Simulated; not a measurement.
# Band gap of HfSSe/HfSSe (1T bilayer) from density functionals to GW

Wanted: a ladder of band gaps for HfSSe/HfSSe (1T bilayer), from density functionals to G0W0.

Program: an electronic-structure code. Level of theory: density functionals, hybrids and G0W0, plane waves, PAW. Results are calculated unless marked as measured.

Report form: the programs' logs are mostly left out.

In doubt: masses and optical values from hybrid runs of this build are listed as unsure (step 6), which bears on the screening that GW takes from such a start.

## 1. The structure

The cell holds 6 atoms: 2 Hf, 2 S and 2 Se. Cell: a = 3.675 Å, b = 3.675 Å, c = 41.100 Å, α = 90.0°, β = 90.0°, γ = 120.0°. Regions: layer 1 (HfSSe), 3 atoms (1 Hf, 1 S and 1 Se); layer 2 (HfSSe), 3 atoms (1 Hf, 1 S and 1 Se). Vacuum lies along c.

The structure was relaxed with PBE-D3(BJ). The runs that relaxed it are not among those shown. Spin-orbit coupling is left out unless a step names it. The Coulomb interaction is cut off across the vacuum.

The logs state that the PAW files were generated under PBE.

## 2. PBE on the 6×6×1 mesh

Levels along a band path and on the mesh show where this functional puts the band edges.

This step: DFT, PBE, plane waves, PAW; PAW set soft_1.

Input file input.yaml:

```yaml
crystal:
  lattice:
    - [3.6753559901, 0.0, 0.0]
    - [-1.837677995, 3.1829516553, 0.0]
    - [0.0, 0.0, 41.1]
  atoms:
    - { symbol: Hf, position: [0.0, 0.0, 0.4308815374] }
    - { symbol: S, position: [0.3333333333, 0.6666666667, 0.4648873815] }
    - { symbol: Se, position: [0.6666666667, 0.3333333333, 0.3911806764] }
    - { symbol: Hf, position: [0.0, 0.0, 0.5691184626] }
    - { symbol: S, position: [0.6666666667, 0.3333333333, 0.5351126185] }
    - { symbol: Se, position: [0.3333333333, 0.6666666667, 0.6088193236] }
  periodic: [true, true, false]
kpoints:
  mp_grid: { grid: [6, 6, 1] }
  band_path:
    path:
      - [0, 0, 0]
      - [0.5, 0, 0]
      - [0.3333333333333, 0.3333333333333, 0]
      - [0, 0, 0]
    npoints: 10
hamiltonian:
  xc: pbe
  pseudopotentials: { kind: paw, paw: { folder: soft_1 } }
scf:
  occupations: { method: fermi_dirac, width: 0.02 }
  n_extra_bands: 6
output:
  eigenvalues: true
  write_density: true
  write_potential: true
  elf: true
  volumetric_format: npy
```

The run is started by

```
$ dft run input.yaml --threads 4 --pin off --max-ram 17510MiB --backend cpu --events-out ev --progress --plain --runs-dir out
```

It took 9.1 s on 4 threads of Arm Neoverse V1, shared host; peak memory 1 GiB.

Numbers from this step:

```yaml
filled_bands: 48
gap: 0.6563 eV
valence_top_at: Γ
conduction_bottom_at: M
least_direct_gap: 1.544 eV
cell_height: 41.10 Å
thickness_between_outer_atoms: 8.945 Å
ionisation_potential_top_face: 5.707 eV
electron_affinity_top_face: 5.050 eV
```

Over mesh and path the gap is 0.656 eV, from k = Γ to k = (0.500, 0.000, 0.000). The least direct gap found is 1.544 eV, at k = Γ. The program's warnings for this run: xc potential rough in thin density.

## 3. PBE+SOC on the 6×6×1 mesh

This run has two-component orbitals with spin-orbit coupling.

This step: DFT, PBE with spin-orbit coupling, plane waves, PAW; PAW set soft_1.

input.yaml, the sections that differ from step 2:

```yaml
kpoints:
  mp_grid: { grid: [6, 6, 1] }
  band_path:
    path: [[0.0, 0.0, 0.0], [0.5, 0.0, 0.0], [0.3333333333, 0.3333333333, 0.0]]
    npoints: 1
hamiltonian:
  xc: pbe
  pseudopotentials: { kind: paw_fr, paw: { folder: soft_1 } }
scf:
  occupations: { method: fermi_dirac, width: 0.02 }
  n_extra_bands: 12
magnetization:
  noncollinear: true
  spin_orbit: true
# crystal, output: as in step 2
```

Wall time 56 s (4 threads); peak memory 3.1 GiB; 3.6 min of CPU time.

Numbers from this step:

| Property | Result |
| --- | --- |
| gap | 0.5281 eV |
| valence top at | Γ |
| conduction bottom at | M |
| least direct gap | 1.390 eV |
| cell height | 41.10 Å |
| thickness between outer atoms | 8.945 Å |
| ionisation potential (top face) | 5.563 eV |
| electron affinity (top face) | 5.035 eV |

Over mesh and listed points the gap is 0.528 eV, from k = Γ to k = (0.500, 0.000, 0.000). The least direct gap found is 1.390 eV, at k = Γ. PBE+SOC against PBE: 0.528 − 0.656 = −0.128 eV, with the same mesh, set of files (read in its fully relativistic form for the spin-orbit run) and cutoff, and both edges at the same k points. The spin-orbit run sees mesh and listed points alone, so its gap is an upper bound: the coupling can move an edge off these points, and the change over the zone, its sign included where it is small, is not known. The program's warnings for this run: xc potential rough in thin density.

## 4. HSE06 on the 6×6×1 mesh

HSE06 mixes in a quarter of exact exchange at short range.

This step: DFT, HSE06, plane waves, PAW; PAW set soft_1.

input.yaml: that of step 3 with these lines changed.

```diff
@@ -19,10 +19,7 @@
 hamiltonian:
-  xc: pbe
-  pseudopotentials: { kind: paw_fr, paw: { folder: soft_1 } }
+  xc: hse06
+  pseudopotentials: { kind: paw, paw: { folder: soft_1 } }
 scf:
-  occupations: { method: fermi_dirac, width: 0.02 }
-  n_extra_bands: 12
-magnetization:
-  noncollinear: true
-  spin_orbit: true
+  occupations: { method: fixed }
+  n_extra_bands: 6
 output:
```

The job ended after 3.2 min (4 threads; peak memory 9 GiB).

This step gave:

* gap: 1.388 eV
* valence top at: Γ
* conduction bottom at: M
* least direct gap: 2.391 eV
* ionisation potential (top face): 6.300 eV
* electron affinity (top face): 4.912 eV
* exact-exchange fraction: 0.25

Over mesh and listed points the gap is 1.388 eV, from k = Γ to k = (0.500, 0.000, 0.000). The least direct gap found is 2.391 eV, at k = Γ. HSE06 against PBE: 1.388 − 0.656 = +0.732 eV, with the same mesh, files and cutoff, and both edges at the same k points. The program's warnings for this run: xc potential rough in thin density.

## 5. G0W0@PBE, 6×6×1 mesh, 709 empty bands, screening to 75 eV, PAW set soft_1 files

G0W0 replaces the xc potential by a self-energy built once from the orbitals of the start. Levels are corrected in the window of bands that the input names, at points of the mesh.

This step: G0W0 on PBE, plane waves, PAW; PAW set soft_1.

input.yaml: that of step 4 with these lines changed.

```diff
@@ -15,7 +15,4 @@
   mp_grid: { grid: [6, 6, 1] }
-  band_path:
-    path: [[0.0, 0.0, 0.0], [0.5, 0.0, 0.0], [0.3333333333, 0.3333333333, 0.0]]
-    npoints: 1
 hamiltonian:
-  xc: hse06
+  xc: pbe
   pseudopotentials: { kind: paw, paw: { folder: soft_1 } }
@@ -23,8 +20,8 @@
   occupations: { method: fixed }
-  n_extra_bands: 6
-output:
-  eigenvalues: true
-  write_density: true
-  write_potential: true
-  elf: true
-  volumetric_format: npy
+  convergence: { dr2_threshold: 1.0e-10 }
+gw:
+  n_empty_bands: 709
+  ecut_chi: 75.0
+  qp_bands: [v2, c2]
+  qp_kpoints: band_edges
+  screening: { model: contour_deformation }
```

Wall time 12 min (4 threads); peak memory 6.2 GiB.

This step gave:

| Quantity | Value |
| --- | --- |
| bands summed | 757 |
| plane waves in the screening matrix | 749 |
| G0W0 gap over the corrected points | 1.462 eV |
| k of the valence top | 0, 0, 0 |
| k of the conduction bottom | 0, -0.5, 0 |
| starting gap on the mesh | 0.6564 eV |
| Z at the valence top | 0.7279 |
| Z at the conduction bottom | 0.7313 |
| least direct G0W0 gap over the corrected points | 2.466 eV |

Over 4 of 7 irreducible mesh points the G0W0 gap is 1.462 eV, from k = Γ to k = (0.000, -0.500, 0.000). The PBE gap of this run on the mesh is 0.656 eV. The two states that bound the G0W0 gap lie that far apart at the start, so the correction of the gap is 1.462 − 0.656 = +0.806 eV.

## 6. G0W0@HSE06, 6×6×1 mesh, 329 empty bands, screening to 45 eV, PAW set soft_1 files

This step: G0W0 on HSE06, plane waves, PAW; PAW set soft_1.

input.yaml: that of step 5 with these lines changed.

```diff
@@ -16,3 +16,3 @@
 hamiltonian:
-  xc: pbe
+  xc: hse06
   pseudopotentials: { kind: paw, paw: { folder: soft_1 } }
@@ -20,6 +20,5 @@
   occupations: { method: fixed }
-  convergence: { dr2_threshold: 1.0e-10 }
 gw:
-  n_empty_bands: 709
-  ecut_chi: 75.0
+  n_empty_bands: 329
+  ecut_chi: 45
   qp_bands: [v2, c2]
```

The job ended after 15 min (4 threads; peak memory 9.1 GiB; 57 min of CPU time).

Numbers from this step:

```
bands summed                                    : 377
plane waves in the screening matrix             : 297
G0W0 gap over the corrected points              : 1.789 eV
k of the valence top                            : 0, 0, 0
k of the conduction bottom                      : 0, -0.5, 0
starting gap on the mesh                        : 1.388 eV
Z at the valence top                            : 0.7779
Z at the conduction bottom                      : 0.7795
least direct G0W0 gap over the corrected points : 2.847 eV
```

Over 4 of 7 irreducible mesh points the G0W0 gap is 1.789 eV, from k = Γ to k = (0.000, -0.500, 0.000). The HSE06 gap of this run on the mesh is 1.388 eV. The two states that bound the G0W0 gap lie that far apart at the start, so the correction of the gap is 1.789 − 1.388 = +0.401 eV. G0W0@HSE06 against G0W0@PBE with 757 bands: 1.789 − 1.462 = +0.327 eV. The runs also differ in empty bands (709 and 329) and screening cutoff (eV) (75.0 and 45), so how much of this comes from the start alone is not known.

## 7. All levels together

Each gap is the least one over the points named; times are wall times on shared hosts, not benchmarks. A G0W0 time includes the run's own self-consistent start. Runs with listed points see these and the mesh alone, so an edge that moves elsewhere is missed. Rows marked * are further runs, not shown as steps, whose inputs differ from the G0W0 step on the same start in the columns given; solver thresholds can differ too. Symmetry makes (0.500, 0.000, 0.000) and (0.000, -0.500, 0.000) one point.

```
     level   mesh       files, cutoff  bands summed, screening                          points  gap (eV)  valence top       conduction bottom  least direct gap (eV)     time
       PBE  6×6×1  soft_1 PAW, 420 eV                        -                   mesh and path     0.656            Γ   (0.500, 0.000, 0.000)                  1.544    9.1 s
   PBE+SOC  6×6×1  soft_1 PAW, 420 eV                        -          mesh and listed points     0.528            Γ   (0.500, 0.000, 0.000)                  1.390     56 s
     HSE06  6×6×1  soft_1 PAW, 420 eV                        -          mesh and listed points     1.388            Γ   (0.500, 0.000, 0.000)                  2.391  3.2 min
 G0W0@PBE*  6×6×1  soft_1 PAW, 420 eV               334, 41 eV  4 of 7 irreducible mesh points     1.370            Γ  (0.000, -0.500, 0.000)                  2.397  2.5 min
  G0W0@PBE  6×6×1  soft_1 PAW, 420 eV               757, 75 eV  4 of 7 irreducible mesh points     1.462            Γ  (0.000, -0.500, 0.000)                  2.466   12 min
G0W0@HSE06  6×6×1  soft_1 PAW, 420 eV               377, 45 eV  4 of 7 irreducible mesh points     1.789            Γ  (0.000, -0.500, 0.000)                  2.847   15 min
```

## 8. Outcome

* PBE, over mesh and path: 0.656 eV
* PBE+SOC, over mesh and listed points: 0.528 eV
* HSE06, over mesh and listed points: 1.388 eV
* G0W0@PBE (757 bands, 6×6×1), over 4 of 7 irreducible mesh points: 1.462 eV
* G0W0@HSE06, over 4 of 7 irreducible mesh points: 1.789 eV
* known limits: finite bands, screening cutoff and k mesh; no spin-orbit coupling in G0W0

**Reading.** The rows run from 0.528 eV (PBE+SOC) to 1.789 eV (G0W0@HSE06). They differ in bands and screening cutoff of G0W0 and the points over which the gap was sought as well as in level, so only pairs that share these are like for like. PBE+SOC against PBE: 0.528 − 0.656 = −0.128 eV, with the same mesh, set of files (read in its fully relativistic form for the spin-orbit run) and cutoff, and both edges at the same k points. The spin-orbit run sees mesh and listed points alone, so its gap is an upper bound: the coupling can move an edge off these points, and the change over the zone, its sign included where it is small, is not known. HSE06 against PBE: 1.388 − 0.656 = +0.732 eV, with the same mesh, files and cutoff, and both edges at the same k points. G0W0@PBE (757 bands, 6×6×1) moves the gap of its own start on the mesh by 1.462 − 0.656 = +0.806 eV, between the same two levels. Both edges that PBE shows over mesh and path lie at k points where levels were corrected. Levels at other points were not corrected, so a lower G0W0 gap elsewhere in the zone is not ruled out. G0W0@HSE06 moves the gap of its own start on the mesh by 1.789 − 1.388 = +0.401 eV, between the same two levels. Both edges that HSE06 shows over mesh and listed points lie at k points where levels were corrected. Levels at other points were not corrected, so a lower G0W0 gap elsewhere in the zone is not ruled out. What spin-orbit coupling does to the G0W0 levels was not computed, so no sum with the G0W0 gap is formed. For G0W0@PBE: from 334 bands and 41 eV to 757 bands and 75 eV the gap moves by 1.462 − 1.370 = +0.092 eV; bands and screening cutoff rise together, so their parts are not told apart. Two runs can't test a law of convergence, so the limit is not known. The other G0W0 rows are shown at one basis each (377 bands), so their distance from the limit is not known here. The G0W0 runs are scalar-relativistic. No pair of G0W0 runs that differ in the mesh alone is shown (6×6×1 is a supercell whose nearest images lie 22 Å apart), so the error from the mesh is not known here. G0W0 is shown with one set of atomic data (soft_1 PAW), so the error from the files is not known here.

[Paths, hosts, dates, memory and timing lines, banners, echoed tables and standing remarks are left out of the program output.]

[Logs are printed without paths, hosts, clocks, repeated set-up lines and the standing remarks that a program may print on its own settings, such as how far it seeks lower states.]

[Runs of the session that timed out or met a known fault of the program may be left out.]

[Cells called generated may have been cut or substituted from an entry of the Crystallography Open Database or the Materials Project.]

[Hosts, paths, dates, database ids (printed as entryN), source tags and the programs' standing remarks are cut or masked in the printed files.]
